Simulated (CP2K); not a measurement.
Two runs for the C K edge of thiirane. Run A: CP2K XAS_TDP, all-electron GAPW, PBEh(45%), aug-cc-pVTZ, TDA, no relativity. Run B differs in one setting.

First lines with a strength over 0.0015. A:

```csv
atom,energy (eV),states,"strength, one atom"
"C1 (bonded to C, S and 2 H), 2 alike",282.87,1,0.0500
,284.82,1,0.0061
,285.21,1,0.0206
,285.24,1,0.0036
,285.84,1,0.0048
```

B:

```csv
atom,energy (eV),states,"strength, one atom"
"C1 (bonded to C, S and 2 H), 2 alike",269.46,1,0.0100
,269.85,1,0.0026
,270.19,1,0.0040
,270.32,1,0.0029
,270.55,1,0.0056
```

Q: Which was it: scalar relativity switched on, the functional, GW2X switched on, the basis?

The functional (functional from PBEh(45%) to PBE; the lines alone don't name the new value). A functional moves all lines by electronvolts and changes their spacings and strengths. Against PBEh(45%) in aug-cc-pVTZ, the leading line moves by -13.41 eV, to 269.46 eV; the strength of C1's goes from 0.0500 to 0.0100, so the two may not be the same state. The next line of C1 over the strength cut lies 0.39 eV higher, against 1.95.

Run times and hardware (CP2K, core-level spectrum, C2H4S, 7 atoms, basis aug-cc-pVTZ), all on 2 threads of Arm Neoverse V1, shared host:

| level | wall time |
| --- | --- |
| PBEh(45%), all-electron | 78 s |
| PBE, all-electron | 26 s |

[Banner, clock and machine lines of the logs are left out without a mark of their own.]

[Logs are printed without paths, hosts, clocks, repeated set-up lines and the standing remarks that a program may print on its own settings, such as how far it seeks lower states.]

[Hosts, paths, dates, database ids (printed as entryN), source tags and the programs' standing remarks are cut or masked in the printed files.]
